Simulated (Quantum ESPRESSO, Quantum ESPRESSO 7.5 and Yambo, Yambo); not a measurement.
## Excitons of WS2 (2H monolayer) on ever denser meshes

How far does the k mesh set the exciton binding of WS2 (2H monolayer)?

Calculated with Quantum ESPRESSO 7.5 and Yambo 5.3.0; PBE and many-body steps on it, plane waves.

## Step 1: The starting structure

The cell holds 3 atoms: 1 W and 2 S. Its edges and angles: a = 3.187 Å, b = 3.187 Å, c = 16.000 Å, α = 90.0°, β = 90.0°, γ = 120.0°. Vacuum lies along c.

The structure was relaxed with PBE. The runs that relaxed it are not among those shown. Spin-orbit coupling is left out unless a step names it.

## Step 2: Empty states on the mesh, 6×6×1 mesh, 79 bands

This step: Quantum ESPRESSO 7.5; DFT, PBE, plane waves, norm-conserving pseudopotentials.

The sums over transitions need many empty states on a uniform mesh; this step solves for them.

pw.in reads:

```
&control
  calculation = 'nscf'
  prefix = 'x'
  outdir = 'o'
  pseudo_dir = 'pseudo'
/
&system
  ibrav = 0
  nat = 3
  ntyp = 2
  ecutwfc = 62.0
  nbnd = 79
  force_symmorphic = .true.
/
&electrons
  conv_thr = 1e-9
  electron_maxstep = 80
  diago_full_acc = .true.
  diago_thr_init = 5e-6
/
ATOMIC_SPECIES
  W 183.84 W.upf
  S 32.06 S.upf
CELL_PARAMETERS angstrom
  3.1869316500 0.0000000000 0.0000000000
  -1.5934658250 2.7599637690 0.0000000000
  0.0000000000 0.0000000000 16.0000000000
ATOMIC_POSITIONS crystal
  W 0.3333333333 0.6666666667 0.5000000000
  S 0.6666666667 0.3333333333 0.5982131500
  S 0.6666666667 0.3333333333 0.4017868500
K_POINTS automatic
  6 6 1 0 0 0
```

On the command line:

```sh
$ OMP_NUM_THREADS=1 mpirun -n 4 pw.x -nk 4 -in pw.in > pw.out
```

The log of the run:

```text
Program PWSCF v.7.5 starts

     This program is part of the open-source Quantum ESPRESSO suite
     for quantum simulation of materials; please cite
         "P. Giannozzi et al., J. Phys.:Condens. Matter 21 395502 (2009);
         "P. Giannozzi et al., J. Phys.:Condens. Matter 29 465901 (2017);
         "P. Giannozzi et al., J. Chem. Phys. 152 154105 (2020);
     in publications or presentations arising from this work. More details at

     Atomic positions and unit cell read from directory:
     o/x.save/

     Message from routine setup:
[...]
26.1369  26.8727  26.9562  27.3946  27.6444  28.2501  28.9000  29.1070
    29.1360  29.5863  30.2448  30.9120  31.0944  31.1392  32.2435  32.4466
    32.4602  33.7400  33.8348  34.3653  34.4178  34.4609  34.8932

          k = 0.0000-0.5774 0.0000 (  7782 PWs)   bands (ev):

     [... further k-points ...]

     highest occupied, lowest unoccupied level (ev):     0.6479    2.4591

     XML data file, pseudopotentials, collected wavefunctions

=------------------------------------------------------------------------------=
   JOB DONE.
=------------------------------------------------------------------------------=
```

It took 10 s on 4 MPI ranks of Arm Neoverse V2, shared host; peak memory 0.47 GiB.

Numbers from this step:

| Quantity | Value |
| --- | --- |
| gap | 1.811 eV |
| k of the valence top | 0.3333, 0.3333, 0 |
| k of the conduction bottom | 0.3333, 0.3333, 0 |
| least direct gap | 1.811 eV |
| k points computed | 7 |
| lowest point of the top converged band, above the valence top | 32.10 eV |

On this mesh the gap is 1.811 eV.

The density comes from a self-consistent run that is not shown.

## Step 3: Conversion and set-up

This step: Yambo 5.3.0; conversion and set-up on PBE, plane waves, norm-conserving pseudopotentials.

The states are converted to the many-body program's format and the q mesh is built.

On the command line:

```sh
$ (cd o/x.save; p2y > p2y.log; mv SAVE ../..); yambo > setup.log
```

The log of the run:

```text
 Yambo, version 5.3.0

 [02] CORE Variables Setup
 =========================

  [02.01] Unit cells
  ==================

  Cell kind             :  HCP
  Atoms in the cell     :  W  S
  number of W  atoms    :  1
  number of S  atoms    :  2

  List of atomic masses
  Mass of W     :  183.8400
  Mass of S     :  32.06000

  List of atomic coordinates    : [cc]
  W1       : -0.30112E-09   3.4771       15.118      order 1
  S1       :   3.01121   1.73853  18.08734  order 2
  S2       :   3.01121   1.73853  12.14827  order 3

[...]
BZ  Q-points                                      :   36

 K/Q-points units:
 rlu = crystal or reduced units; cc = cartesian coordinates; iku = interal k-units

 Q [1]          [rlu]:  0.000000  0.000000  0.000000
 Q [2]          [rlu]: -0.36896E-17  0.16667       0.0000
 Q [3]          [rlu]: -0.73792E-17  0.33333       0.0000
 Q [4]          [rlu]:  0.11069E-16 -0.50000       0.0000
 Q [5]          [rlu]:  0.166667  0.166667  0.000000
 Q [6]          [rlu]:  0.166667  0.333333  0.000000
 Q [7]          [rlu]:  0.333333  0.333333  0.000000

  [03.01] X indexes
  =================

   [03.01.01] Sigma indexes
   ========================

 [06] Game Over & Game summary
```

## Step 4: Screening and self-energy, 6×6×1 mesh, 79 bands, screening to 108.8 eV

G0W0 replaces the xc potential by the self-energy, built once from these orbitals. Only a window of levels is corrected, while the sums run over the empty bands that the input names.

This step: G0W0 on PBE, plane waves, norm-conserving pseudopotentials.

gw1.in reads:

```
HF_and_locXC
gw0
dyson
ppa
em1d
rim_cut
rim_w
RandQpts= 3000000
RandGvec= 100 RL
CUTGeo= "slab z"
RandGvecW= 9 RL
EXXRLvcs= 62 Ry
VXCRLvcs= 248 Ry
Chimod= "HARTREE"
% BndsRnXp
 1 | 79 |
%
NGsBlkXp= 8 Ry
% LongDrXp
 1 | 1 | 0 |
%
% GbndRnge
 1 | 79 |
%
DysSolver= "n"
ExtendOut
PPAPntXp= 27.21138 eV
% QPkrange
 7 | 7 | 12 | 15 |
 1 | 1 | 12 | 15 |
%
```

On the command line:

```sh
$ OMP_NUM_THREADS=2 mpirun -n 2 yambo -F gw1.in -J gw1 -C gw1 > gw1.log
```

The log of the run:

```text
 Yambo, version 5.3.0

 [02] CORE Variables Setup
 =========================

  [... cell, symmetries and grids as in the set-up ...]

  [02.05] Energies & Occupations
  ==============================

  [X] === General ===
  [X] Electronic Temperature                        :  0.000000  0.000000 [eV K]
  [X] Bosonic    Temperature                        :  0.000000  0.000000 [eV K]
  [X] Finite Temperature mode                       : no
  [X] El. density                                   :  0.18475E+24 [cm-3]
[...]
QP @ state[ 1 ] b range                          :  12  15
  QP @ state[ 2 ] K range                          :   7   7
  QP @ state[ 2 ] b range                          :  12  15
  GF energies kind                                 : Perdew, Burke & Ernzerhof(X)+Perdew, Burke & Ernzerhof(C)
  GF WF`s kind                                     : Perdew, Burke & Ernzerhof(X)+Perdew, Burke & Ernzerhof(C)
  Xs energies kind                                 : Perdew, Burke & Ernzerhof(X)+Perdew, Burke & Ernzerhof(C)
  Xs WF`s kind                                     : Perdew, Burke & Ernzerhof(X)+Perdew, Burke & Ernzerhof(C)

 [14] Game Over & Game summary
```

This step gave:

```yaml
g0w0_gap_on_the_points_computed: 2.857 eV
starting_gap_on_the_mesh: 1.811 eV
k_of_the_valence_top: 0.3333, 0.3333, 0
k_of_the_conduction_bottom: 0.3333, 0.3333, 0
least_direct_g0w0_gap_on_the_computed_points: 2.857 eV
```

The gap on the mesh goes from 1.81 eV to 2.86 eV, a correction of +1.05 eV.

The gap opens by 1.046 eV; the next steps shift the empty bands rigidly by 1.046 eV. The exciton steps add spin-orbit coupling, which this shift does not hold.

## Step 5: Empty states on the mesh, 6×6×1 mesh, 58 bands

This step: Quantum ESPRESSO 7.5; DFT, PBE with spin-orbit coupling, plane waves, norm-conserving pseudopotentials.

pw.in: that of step 2 with these lines changed.

```diff
@@ -11,4 +11,6 @@
   ecutwfc = 62.0
-  nbnd = 79
+  nbnd = 58
   force_symmorphic = .true.
+  noncolin = .true.
+  lspinorb = .true.
 /
```

On the command line:

```sh
$ OMP_NUM_THREADS=1 mpirun -n 4 pw.x -nk 4 -in pw.in > pw.out
```

The log of the run:

```text
[banner, memory and clock lines left out]
Program PWSCF v.7.5 starts

     Atomic positions and unit cell read from directory:
     o/x.save/

     Message from routine setup:
     using ibrav=0 with symmetry is DISCOURAGED, use correct ibrav instead

     G-vector sticks info

     bravais-lattice index     =            0
     lattice parameter (alat)  =       6.0224  a.u.
     unit-cell volume          =     949.7137 (a.u.)^3
     number of atoms/cell      =            3
     number of atomic types    =            2
     number of electrons       =        26.00
[...]
13.3558  13.3558

          k = 0.0000 0.1925 0.0000 (  7875 PWs)   bands (ev):

[...]
13.4417  13.4417

          k = 0.0000 0.3849 0.0000 (  7849 PWs)   bands (ev):

[...]
8.9777   8.9777   9.1320   9.1320  10.5168  10.5168  11.0270  11.0270
    12.0980  12.0980  12.3062  12.3062  12.6614  12.6614  13.0674  13.0674
    14.6263  14.6274

          k = 0.0000-0.5774 0.0000 (  7782 PWs)   bands (ev):

     [... further k-points ...]

     highest occupied, lowest unoccupied level (ev):     0.8718    2.4273

     XML data file, pseudopotentials, collected wavefunctions
```

It took 16 s on 4 MPI ranks; peak memory 0.65 GiB; 62 s of CPU time.

Numbers from this step:

| Item | Value |
| --- | --- |
| gap | 1.555 eV |
| k of the valence top | 0.3333, 0.3333, 0 |
| k of the conduction bottom | 0.3333, 0.3333, 0 |
| least direct gap | 1.555 eV |
| k points computed | 7 |
| lowest point of the top converged band, above the valence top | 12.11 eV |

On this mesh the gap is 1.555 eV.

The density comes from a self-consistent run that is not shown, made with spin-orbit coupling and fully relativistic files.

## Step 6: Conversion and set-up

This step: Yambo 5.3.0; conversion and set-up on PBE with spin-orbit coupling, plane waves, norm-conserving pseudopotentials.

On the command line:

```sh
$ (cd o/x.save; p2y > p2y.log; mv SAVE ../..); yambo > setup.log
```

The log of the run:

```text
 Yambo, version 5.3.0

 [02] CORE Variables Setup
 =========================

  [02.01] Unit cells
  ==================

  Cell kind             :  HCP
  Atoms in the cell     :  W  S
  number of W  atoms    :  1
  number of S  atoms    :  2

  List of atomic masses
  Mass of W     :  183.8400
  Mass of S     :  32.06000

  List of atomic coordinates    : [cc]
  W1       : -0.30112E-09   3.4771       15.118      order 1
  S1       :   3.01121   1.73853  18.08734  order 2
  S2       :   3.01121   1.73853  12.14827  order 3

[...]
BZ  Q-points                                      :   36

 K/Q-points units:
 rlu = crystal or reduced units; cc = cartesian coordinates; iku = interal k-units

 Q [1]          [rlu]:  0.000000  0.000000  0.000000
 Q [2]          [rlu]: -0.36896E-17  0.16667       0.0000
 Q [3]          [rlu]: -0.73792E-17  0.33333       0.0000
 Q [4]          [rlu]:  0.11069E-16 -0.50000       0.0000
 Q [5]          [rlu]:  0.166667  0.166667  0.000000
 Q [6]          [rlu]:  0.166667  0.333333  0.000000
 Q [7]          [rlu]:  0.333333  0.333333  0.000000

  [03.01] X indexes
  =================

   [03.01.01] Sigma indexes
   ========================

 [06] Game Over & Game summary
```

(Part 1 of 4 ends here.)

[Paths, hosts, dates, memory and timing lines, banners, echoed tables and standing remarks are left out of the program output.]

[Logs are printed without paths, hosts, clocks, repeated set-up lines and the standing remarks that a program may print on its own settings, such as how far it seeks lower states.]

[Runs of the session that timed out or met a known fault of the program may be left out.]

[Hosts, paths, dates, database ids (printed as entryN), source tags and the programs' standing remarks are cut or masked in the printed files.]
